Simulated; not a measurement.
**Decaying states in the gap of Y2TeBr2O**

Wanted: the relaxed cell of Y2TeBr2O, its band edges and its decay constants. It is built by putting Te for part of the O in the YBrO structure of space group R-3m, with the volume rescaled by atomic radii. The parent structure comes from the Materials Project.

Calculated with an electronic-structure code; PBE DFT, plane waves, PAW files, in the first sound run; inputs show where later runs differ.

The structure was built from a prototype and need not be the compound's stable phase.

## (1) The structure

The structure is trigonal, space group R3m (No. 160). The conventional cell has a = 4.012 Å, b = 4.012 Å, c = 31.528 Å, α = 90.00°, β = 90.00°, γ = 120.00°. Nearest to Y lie 1 Te at 2.38 Å and 3 O at 2.39 Å and 3 Br at 3.07 Å. Nearest to Y lie 1 O at 2.38 Å and 3 Te at 2.39 Å and 3 Br at 3.07 Å. Br has 3 Y at 3.07 Å nearest. Nearest to Br lie 3 Y at 3.07 Å. Nearest to Te lie 4 Y at 2.38 to 2.39 Å. Nearest to O lie 4 Y at 2.38 to 2.39 Å. It derives from YBrO. Te for part of the O in the YBrO structure of space group R-3m. Farther neighbours and most contacts between anions are not listed.

## (2) Relaxing the new crystal

The substituted atoms don't fit the parent's cell, so cell and atoms relax together. A small smearing keeps the run stable in case the gap closes on the way.

The input, input.yaml:

```yaml
crystal:
  lattice:
    - [2.006187962, 1.1582731599, 10.5092996719]
    - [-2.006187962, 1.1582731599, 10.5092996719]
    - [0.0, -2.3165463198, 10.5092996719]
  atoms:
    - { symbol: "Y", position: [0.71377065, 0.71377065, 0.71377065] }
    - { symbol: "Y", position: [0.28622935, 0.28622935, 0.28622935] }
    - { symbol: Br, position: [0.88911605, 0.88911605, 0.88911605] }
    - { symbol: Br, position: [0.11088395, 0.11088395, 0.11088395] }
    - { symbol: Te, position: [0.63843664, 0.63843664, 0.63843664] }
    - { symbol: O, position: [0.36156336, 0.36156336, 0.36156336] }
kpoints:
  mp_grid: { grid: [6, 6, 6] }
scf:
  occupations: { method: gaussian, width: 0.03 }
hamiltonian:
  xc: pbe
output:
  forces: true
  stress: true
relax:
  f_tol: 0.02
  max_steps: 60
  cell: {}
```

On the command line:

```bash
dft run input.yaml --threads 2 --pin off --max-ram 4096MiB --backend cpu --events-out ev --progress --plain --runs-dir out
```

Numbers of over 12 decimals in the logs are rounded to 6 here.

The program printed:

```text
basis.fft_grid_basis auto: the FFT boxes are laid along the combinations [[1, 0, -1], [0, 1, -1], [0, 0, 1]] of the cell's own vectors, 4.012, 4.012 and 10.762 Å long. The dense box has 27×27×72 points. Along the cell's own vectors, as sized, it would have 72×72×72, 7.11 times as many. Of the 6 symmetry operations that the crystal satisfies within crystal.symmetry.tolerance (time reversal apart; of a slab, those that [...]
Engine: dft, aarch64-unknown-linux-gnu
Pseudopotentials: kind: paw
Pseudopotential: Y, paw, valence charge 11, recommended cutoff 420 eV (normal), Y.paw
Pseudopotential: Br, paw, valence charge 7, recommended cutoff 420 eV (normal), Br.paw
Pseudopotential: Te, paw, valence charge 16, recommended cutoff 420 eV (normal), Te.paw
Pseudopotential: O, paw, valence charge 6, recommended cutoff 420 eV (normal), O.paw
Functional definition: PBE
  parameter kappa = 0.804
  parameter beta = 0.066725
  exchange = pbe_x(kappa = kappa, mu = beta*pi^2/3)
  correlation = pbe_c(beta = beta)
Crystal: 6 atoms, lattice volume = 146.524 Å³
Basis set: ecut = 420 eV, 2873 PW (Γ), FFT grids on a1−a3, a2−a3, a3, exchange–correlation on 54×54×144 points (8 copies of the dense FFT grid, shifted against one another)
Bands: 35, of which v1, the nominal top of the filled ones, is band 29 counted from 1 (28 counted from 0)
Symmetry: 6 space group operations
Space group: R3m (ITA 160), of the structure as read, at distance tolerance 5.3e-5 Å
k-points: 32 of 216 (time reversal used)
Non-local potential: Y, projectors of the file, l = 0: 3, l = 1: 2, l = 2: 2, l = 3: 1
Non-local potential: Br, projectors of the file, l = 0: 2, l = 1: 2, l = 2: 2
Non-local potential: Te, projectors of the file, l = 0: 2, l = 1: 2, l = 2: 2, l = 3: 2
Non-local potential: O, projectors of the file, l = 0: 2, l = 1: 2, l = 2: 1
PAW form: soft (Blöchl's): semilocal exchange-correlation on the pseudo side does not see the compensation charge
PAW one-centre angular grid: Y, 590 points (default); XC on 64 Gauss nodes
PAW one-centre angular grid: Br, 110 points (default); XC on 64 Gauss nodes
PAW one-centre angular grid: Te, 590 points (default); XC on 64 Gauss nodes
PAW one-centre angular grid: O, 110 points (default); XC on 64 Gauss nodes
Initial density: superposition of atomic densities (neutral atoms: chi_scale 0, normalization atom), corrected by the library's trained network
Initial wavefunctions: pseudopotential atomic-orbital guess
Functional: x = pbe(κ = 0.804, μ = 0.219515), c = pbe(β = 0.066725)
SCF iter   1: F=—  HF=-20813.272768 eV  |F-HF|=—  |Δ(HF+E_count)|=         —  Δρ=3.78e-3  dr2=5.53e-2  ethr=1.77e-3  ⟨swp⟩=7.6  Hψ=5430  notcnv=0
preconditioner: auto → Resta (q_TF=auto, 2.338 Å⁻¹)  ε∞=4.8  [insulator: Δε(μ)=2.083 eV  Ē_g=8.961 eV  σ=0.030 eV  W_gap=1.00  n_scr=36 (ndim 8)  ℏωp=17.4 eV  f_vac=0.105  D(μ)=0.00/eV (n_scr^D=0)  ε∞_Penn≈4.8]
SCF iter   2: F=—  HF=-20813.267790 eV  |F-HF|=—  |Δ(HF+E_count)|=   4.98e-3  Δρ=1.68e-3  dr2=5.52e-3  ethr=9.54e-5  ⟨swp⟩=3.0  Hψ=1985  notcnv=0  defer=42
SCF iter   3: F=—  HF=-20813.268682 eV  |F-HF|=—  |Δ(HF+E_count)|=   8.92e-4  Δρ=8.46e-4  dr2=1.08e-3  ethr=9.52e-6  ⟨swp⟩=2.0  Hψ=1733  notcnv=0  defer=42
SCF iter   4: F=—  HF=-20813.268893 eV  |F-HF|=—  |Δ(HF+E_count)|=   2.11e-4  Δρ=4.34e-4  dr2=2.78e-4  ethr=1.85e-6  ⟨swp⟩=2.0  Hψ=1590  notcnv=0  defer=42
SCF iter   5: F=—  HF=-20813.268973 eV  |F-HF|=—  |Δ(HF+E_count)|=   7.94e-5  Δρ=1.19e-4  dr2=4.11e-5  ethr=4.79e-7  ⟨swp⟩=2.0  Hψ=1590  notcnv=0  defer=42
SCF iter   6: F=—  HF=-20813.268909 eV  |F-HF|=—  |Δ(HF+E_count)|=   6.38e-5  Δρ=4.50e-5  dr2=6.05e-6  ethr=7.08e-8  ⟨swp⟩=2.0  Hψ=1472  notcnv=0  defer=42
SCF iter   7: F=—  HF=-20813.268915 eV  |F-HF|=—  |Δ(HF+E_count)|=   5.73e-6  Δρ=9.91e-6  dr2=2.34e-7  ethr=1.04e-8  ⟨swp⟩=2.0  Hψ=1561  notcnv=0  defer=42
SCF iter   8: F=-20813.268915 eV  HF=-20813.268915 eV  |F-HF|=3.08e-8  |Δ(HF+E_count)|=   3.35e-7  Δρ=3.29e-6  dr2=1.87e-8  ethr=1.72e-10  ⟨swp⟩=6.0  Hψ=4513  notcnv=0
SCF 1 converged in 8 iterations: F = -20813.268915 eV  dr2 = 1.87e-8
  greatest PAW one-centre occupation: 0.999 electrons in one spin orbital (limit 2), on the Te atom at site 4 (counted from 0), in its partial waves of l = 2
relax step   1: F+E_penalty+E_count = -20813.26891515 eV  Δ(F+E_penalty+E_count) = +0.000e0 eV  max|allowed force component| = 9.268e0 eV/Å  Δτ_max = 0.0000 Å  P = +26.912 GPa  Ω = 146.524 Å³  (8 SCF iters, dr2 threshold 1.00e-7 eV, accepted)
Crystal: 6 atoms, lattice volume = 156.899 Å³
Basis set: ecut = 420 eV, 3029 PW (Γ), FFT grids on a1−a3, a2−a3, a3, exchange–correlation on 54×54×144 points (8 copies of the dense FFT grid, shifted against one another)
Initial density: handed on by an earlier stage of this run
Initial wavefunctions: those handed on with the density
iter 1 solved again at ethr=1.92e-3 eV; its pass at ethr=3.10e-3 eV (dr2=1.11e0 eV) is discarded
SCF iter   1: F=—  HF=-20816.597835 eV  |F-HF|=—  |Δ(HF+E_count)|=         —  Δρ=1.50e-2  dr2=1.14e0  ethr=1.92e-3  ⟨swp⟩=1.0  Hψ=6360  notcnv=0
preconditioner: auto → Resta (q_TF=auto, 2.311 Å⁻¹)  ε∞=4.4  [insulator: Δε(μ)=2.742 eV  Ē_g=9.038 eV  σ=0.030 eV  W_gap=1.00  n_scr=36 (ndim 8)  ℏωp=16.8 eV  f_vac=0.123  D(μ)=0.00/eV (n_scr^D=0)  ε∞_Penn≈4.4]
SCF iter   2: F=—  HF=-20816.385161 eV  |F-HF|=—  |Δ(HF+E_count)|=   2.13e-1  Δρ=6.53e-3  dr2=1.28e-1  ethr=1.92e-3  ⟨swp⟩=3.6  Hψ=2124  notcnv=0  defer=2
SCF iter   3: F=—  HF=-20816.364613 eV  |F-HF|=—  |Δ(HF+E_count)|=   2.05e-2  Δρ=4.87e-3  dr2=3.70e-2  ethr=2.20e-4  ⟨swp⟩=3.0  Hψ=2178  notcnv=0  defer=38
SCF iter   4: F=—  HF=-20816.359323 eV  |F-HF|=—  |Δ(HF+E_count)|=   5.29e-3  Δρ=1.48e-3  dr2=4.25e-3  ethr=6.39e-5  ⟨swp⟩=2.1  Hψ=1750  notcnv=0  defer=38
SCF iter   5: F=—  HF=-20816.359336 eV  |F-HF|=—  |Δ(HF+E_count)|=   1.28e-5  Δρ=3.86e-4  dr2=4.47e-4  ethr=7.32e-6  ⟨swp⟩=2.0  Hψ=1515  notcnv=0  defer=38
SCF iter   6: F=—  HF=-20816.359634 eV  |F-HF|=—  |Δ(HF+E_count)|=   2.98e-4  Δρ=1.14e-4  dr2=4.70e-5  ethr=7.71e-7  ⟨swp⟩=2.0  Hψ=1496  notcnv=0  defer=38
SCF iter   7: F=—  HF=-20816.359675 eV  |F-HF|=—  |Δ(HF+E_count)|=   4.11e-5  Δρ=2.97e-5  dr2=2.37e-6  ethr=8.11e-8  ⟨swp⟩=2.1  Hψ=1596  notcnv=0  defer=38
SCF iter   8: F=-20816.359677 eV  HF=-20816.359677 eV  |F-HF|=1.36e-7  |Δ(HF+E_count)|=   2.24e-6  Δρ=8.75e-6  dr2=1.60e-7  ethr=1.03e-9  ⟨swp⟩=5.5  Hψ=4249  notcnv=0
SCF 2 converged in 8 iterations: F = -20816.359677 eV  dr2 = 1.60e-7
  greatest PAW one-centre occupation: 0.998 electrons in one spin orbital (limit 2), on the Te atom at site 4 (counted from 0), in its partial waves of l = 2
[...]
relax step   7: F+E_penalty+E_count = -20820.80825491 eV  Δ(F+E_penalty+E_count) = -2.669e-1 eV  max|allowed force component| = 1.097e0 eV/Å  Δτ_max = 0.1949 Å  P = -2.230 GPa  Ω = 167.951 Å³  energy of the carried Pulay correction = -1.183e-2 eV  (8 SCF iters, dr2 threshold 6.00e-7 eV, accepted)
relax step   8: F+E_penalty+E_count = -20820.91748295 eV  Δ(F+E_penalty+E_count) = -1.092e-1 eV  max|allowed force component| = 8.993e-1 eV/Å  Δτ_max = 0.1515 Å  P = +0.536 GPa  Ω = 161.633 Å³  energy of the carried Pulay correction = -8.510e-3 eV  (9 SCF iters, dr2 threshold 6.00e-7 eV, accepted)
relax step   9: F+E_penalty+E_count = -20820.97632318 eV  Δ(F+E_penalty+E_count) = -5.884e-2 eV  max|allowed force component| = 1.625e-1 eV/Å  Δτ_max = 0.0882 Å  P = +0.197 GPa  Ω = 162.599 Å³  energy of the carried Pulay correction = -9.026e-3 eV  (8 SCF iters, dr2 threshold 6.00e-7 eV, accepted)
relax step  10: F+E_penalty+E_count = -20820.97914416 eV  Δ(F+E_penalty+E_count) = -2.821e-3 eV  max|allowed force component| = 1.178e-2 eV/Å  Δτ_max = 0.0118 Å  P = +0.025 GPa  Ω = 162.907 Å³  energy of the carried Pulay correction = -9.189e-3 eV  (6 SCF iters, dr2 threshold 6.00e-7 eV, accepted)
relax step  11: F+E_penalty+E_count = -20821.03318342 eV  Δ(F+E_penalty+E_count) = -5.404e-2 eV  max|allowed force component| = 1.185e-2 eV/Å  Δτ_max = 0.0000 Å  P = +0.424 GPa  Ω = 162.907 Å³  stress off target by 9.83e-1 GPa  SCF on the basis re-selected at this cell (its energy is not comparable with the rows above)  (8 SCF iters)
relax step  12: F+E_penalty+E_count = -20821.04457484 eV  Δ(F+E_penalty+E_count) = -1.139e-2 eV  max|allowed force component| = 9.466e-2 eV/Å  Δτ_max = 0.0429 Å  P = +0.154 GPa  Ω = 165.763 Å³  energy of the carried Pulay correction = -1.614e-3 eV  (7 SCF iters, dr2 threshold 6.00e-7 eV, accepted)
relax step  13: F+E_penalty+E_count = -20821.04686766 eV  Δ(F+E_penalty+E_count) = -2.293e-3 eV  max|allowed force component| = 3.100e-2 eV/Å  Δτ_max = 0.0331 Å  P = +0.072 GPa  Ω = 168.141 Å³  energy of the carried Pulay correction = -3.108e-3 eV  (7 SCF iters, dr2 threshold 5.60e-7 eV, accepted)
relax step  14: F+E_penalty+E_count = -20821.04676833 eV  Δ(F+E_penalty+E_count) = +9.933e-5 eV  max|allowed force component| = 7.069e-3 eV/Å  Δτ_max = 0.0100 Å  P = +0.005 GPa  Ω = 168.836 Å³  energy of the carried Pulay correction = -3.579e-3 eV  (7 SCF iters, dr2 threshold 7.44e-8 eV, accepted)
relax step  15: F+E_penalty+E_count = -20821.05123704 eV  Δ(F+E_penalty+E_count) = -4.469e-3 eV  max|allowed force component| = 7.024e-3 eV/Å  Δτ_max = 0.0000 Å  P = +0.016 GPa  Ω = 168.836 Å³  stress off target by 7.03e-2 GPa  SCF on the basis re-selected at this cell (its energy is not comparable with the rows above)  (7 SCF iters)
relax step  16: F+E_penalty+E_count = -20821.05116710 eV  Δ(F+E_penalty+E_count) = +6.994e-5 eV  max|allowed force component| = 1.796e-3 eV/Å  Δτ_max = 0.0061 Å  P = +0.008 GPa  Ω = 169.269 Å³  energy of the carried Pulay correction = -2.260e-4 eV  (7 SCF iters, dr2 threshold 1.24e-8 eV, accepted)
relax step  17: F+E_penalty+E_count = -20821.05104457 eV  Δ(F+E_penalty+E_count) = +1.225e-4 eV  max|allowed force component| = 1.487e-3 eV/Å  Δτ_max = 0.0043 Å  P = +0.000 GPa  Ω = 169.540 Å³  energy of the carried Pulay correction = -3.682e-4 eV  (9 SCF iters, accepted)
iter 1 solved again at ethr=4.11e-7 eV; its pass at ethr=3.10e-3 eV (dr2=2.38e-4 eV) is discarded
SCF iter   1: F=—  HF=-20821.051248 eV  |F-HF|=—  |Δ(HF+E_count)|=         —  Δρ=5.74e-5  dr2=1.91e-7  ethr=4.11e-7  ⟨swp⟩=4.0  Hψ=8509  notcnv=0
eigensolver tolerance schedule: the retry pair's looser diagonalisation over-reported the residual by 1243.16 of it (diagonalisation noise at 0.20 of the residual, at the tolerance the schedule requests for it); recorded, not acted on — ethr = c·dr2/N_el stays at c = 1.0e-1
preconditioner: auto → Resta (q_TF=auto, 2.282 Å⁻¹)  ε∞=4.5  [insulator: Δε(μ)=0.624 eV  Ē_g=8.638 eV  σ=0.030 eV  W_gap=1.00  n_scr=44 (ndim 8)  ℏωp=16.1 eV  f_vac=0.076  D(μ)=0.00/eV (n_scr^D=0)  ε∞_Penn≈4.5]
SCF iter   2: F=—  HF=-20821.051395 eV  |F-HF|=—  |Δ(HF+E_count)|=   1.47e-4  Δρ=2.91e-5  dr2=7.88e-8  ethr=3.30e-10  ⟨swp⟩=3.2  Hψ=2470  notcnv=0
SCF iter   3: F=—  HF=-20821.051435 eV  |F-HF|=—  |Δ(HF+E_count)|=   3.96e-5  Δρ=1.26e-5  dr2=1.70e-8  ethr=1.36e-10  ⟨swp⟩=2.0  Hψ=1596  notcnv=0
SCF iter   4: F=—  HF=-20821.051443 eV  |F-HF|=—  |Δ(HF+E_count)|=   8.68e-6  Δρ=4.40e-7  dr2=2.85e-10  ethr=2.92e-11  ⟨swp⟩=2.2  Hψ=1612  notcnv=0
SCF iter   5: F=-20821.051443 eV  HF=-20821.051443 eV  |F-HF|=1.46e-10  |Δ(HF+E_count)|=   2.32e-9  Δρ=1.47e-7  dr2=2.97e-11  ethr=1.00e-12  ⟨swp⟩=5.0  Hψ=4341  notcnv=0
SCF 18 converged in 5 iterations: F = -20821.051443 eV  dr2 = 2.97e-11
relax step  18: F+E_penalty+E_count = -20821.05144350 eV  Δ(F+E_penalty+E_count) = -3.989e-4 eV  max|allowed force component| = 1.469e-3 eV/Å  Δτ_max = 0.0000 Å  P = +0.001 GPa  Ω = 169.540 Å³  stress off target by 8.00e-3 GPa  SCF on the basis re-selected at this cell (its energy is not comparable with the rows above)  (5 SCF iters)
basis re-selected at this cell: Δ(F+E_penalty+E_count) = -3.989e-4 eV, ΔP = +0.001 GPa vs the last step (what re-selecting the basis moved, of the pressure what is left beyond the Pulay correction that the steps carried, after the strain that the cell walked since its last selection, with what the two solves' SCF thresholds leave and, on support functions, any second-order correction that the steps lacked; it is no m [...]
SCF converged after 5 iterations
Free energy (F): -20821.051443 eV
Harris-Foulkes:  -20821.051443 eV  (|F-HF|=1.46e-10)
Internal energy: -20821.051443 eV  (E = F + TS)
E sigma→0 (E₀):  -20821.051443 eV
Fermi energy:    6.579558 eV
--- Per-component energies (eV) ---
  E_band       = -600.419245
  E_kinetic    = 1231.975789
  E_local      = -5122.363183  (includes V_loc(G=0)·N_el)
  E_nonlocal   = -22.223125
  E_hartree    = 2331.954934
  E_xc         = -1076.050526
  E_vxc        = -806.510334  (∫ρ·V_xc dr)
  E_paw        = -14964.211445  (= ΣΔE_a)
  E_vpaw       = -545.210566  (= ΣTr[D̂ρ^β])
  E_aug_tail   = 0.002214  (compensation charges beyond the density's cutoff)
  E_ewald      = -3200.136102
  E_smearing   = -0.000000  (= −TS)
  E_closure    = 0.000000  (closes the sum)
  Σ components = -20821.051443   (vs F -20821.051443, Δ=0.00e0)
--- Forces (eV/Å), atoms counted from 1 ---
  atom   1  Y      0.00000000    -0.00000000     0.00043937
  atom   2  Y      0.00000000    -0.00000000    -0.00043545
  atom   3  Br     0.00000000    -0.00000000    -0.00011884
  atom   4  Br     0.00000000    -0.00000000     0.00134989
  atom   5  Te    -0.00000000     0.00000000     0.00023183
  atom   6  O     -0.00000000     0.00000000    -0.00146912
  max |Σ_I F_I| component: 2.33e-6 eV/Å
--- Stress (GPa, compression-positive) ---
       -0.002413       0.000000      -0.000000
        0.000000      -0.002413       0.000000
       -0.000000      -0.000000       0.007997
  P = ⅓ Tr σ = 0.0011 GPa (0.011 kbar)
--- Relaxed structure (15 steps of the walk, 15 accepted, 3 SCFs on fresh bases) ---
  F+E_penalty+E_count = -20821.05144350 eV   max|allowed force component| = 1.469e-3 eV/Å   (the final SCF, on the basis selected at the relaxed cell)
  cell:  # Å, volume = 169.5399 Å³
    - [1.957217, 1.130000, 12.776245]
    - [-1.957217, 1.130000, 12.776245]
    - [-7.23076640718982e-17, -2.260000, 12.776245]
  atoms:
    - { symbol: Y, position: [0.731214, 0.731214, 0.731214] }
    - { symbol: Y, position: [0.255412, 0.255412, 0.255412] }
    - { symbol: Br, position: [0.874451, 0.874451, 0.874451] }
    - { symbol: Br, position: [0.115871, 0.115871, 0.115871] }
    - { symbol: Te, position: [0.637300, 0.637300, 0.637300] }
    - { symbol: O, position: [0.385751, 0.385751, 0.385751] }
```

Wall time 2.8 min (2 threads of Arm Neoverse V2, shared host); peak memory 0.48 GiB.

Relaxation path:

```
step  energy less that of the first step (eV)  largest force component (eV/Å)  pressure (GPa)  volume (Å³)
   1                                   0.0000                          9.2677           26.91       146.52
   2                                  -3.0908                          4.3294           14.80       156.90
   3                                  -5.0243                          3.3435            5.90       168.62
   4                                  -6.0514                          1.9959            1.46       174.27
   5                                  -6.7995                          1.1602           -1.27       177.00
   6                                  -7.2724                          1.1481           -2.43       175.26
   7                                  -7.5393                          1.0973           -2.23       167.95
   8                                  -7.6486                          0.8993            0.54       161.63
   9                                  -7.7074                          0.1625            0.20       162.60
  10                                  -7.7102                          0.0118            0.02       162.91
 11*                                  -7.7643                          0.0119            0.42       162.91
  12                                  -7.7757                          0.0947            0.15       165.76
  13                                  -7.7780                          0.0310            0.07       168.14
  14                                  -7.7779                          0.0071            0.00       168.84
 15*                                  -7.7823                          0.0070            0.02       168.84
  16                                  -7.7823                          0.0018            0.01       169.27
  17                                  -7.7821                          0.0015            0.00       169.54
 18*                                  -7.7825                          0.0015            0.00       169.54
```

Relaxation steps marked * repeat the geometry before them on a plane-wave basis chosen anew for their cell, so energy and pressure can jump there.

The run keeps the 6 symmetry operations that it works with, so distortions that break them were not tested.

```
     cell as run  before   after   change
           a (Å)  10.762  12.975  +20.6 %
           b (Å)  10.762  12.975  +20.6 %
           c (Å)  10.762  12.975  +20.6 %
           α (°)   21.49   17.35  -19.2 %
           β (°)   21.49   17.35  -19.2 %
           γ (°)   21.49   17.35  -19.2 %
volume (Å³/atom)   24.42   28.26  +15.7 %
```

The atoms that moved most (Å, as changes of fractional coordinates times the final cell):

```
atom     dx     dy      dz  length
  Y2  0.000  0.000  -1.181   1.181
  O6  0.000  0.000   0.927   0.927
  Y1  0.000  0.000   0.669   0.669
 Br3  0.000  0.000  -0.562   0.562
 Br4  0.000  0.000   0.191   0.191
 Te5  0.000  0.000  -0.044   0.044
```

The relaxed structure:

```xyz
6
Lattice="1.9572 1.1300 12.7762 -1.9572 1.1300 12.7762 0.0000 -2.2600 12.7762" Properties=species:S:1:pos:R:3 pbc="T T T"
Y     0.0000    0.0000   28.0265
Y     0.0000    0.0000    9.7896
Br    0.0000    0.0000   33.5166
Br    0.0000    0.0000    4.4412
Te    0.0000    0.0000   24.4269
O     0.0000    0.0000   14.7854
```

Numbers from this step:

* free energy: -20821.0514 eV
* Fermi energy: 6.580 eV
* pressure: 0.001057 GPa

The largest force component on a free atom ends at 0.0015 eV/Å.

(Part 1 of 3 ends here.)

[Logs are printed without paths, hosts, clocks, repeated set-up lines and the standing remarks that a program may print on its own settings, such as how far it seeks lower states.]

[Hosts, paths, dates, database ids (printed as entryN), source tags and the programs' standing remarks are cut or masked in the printed files.]
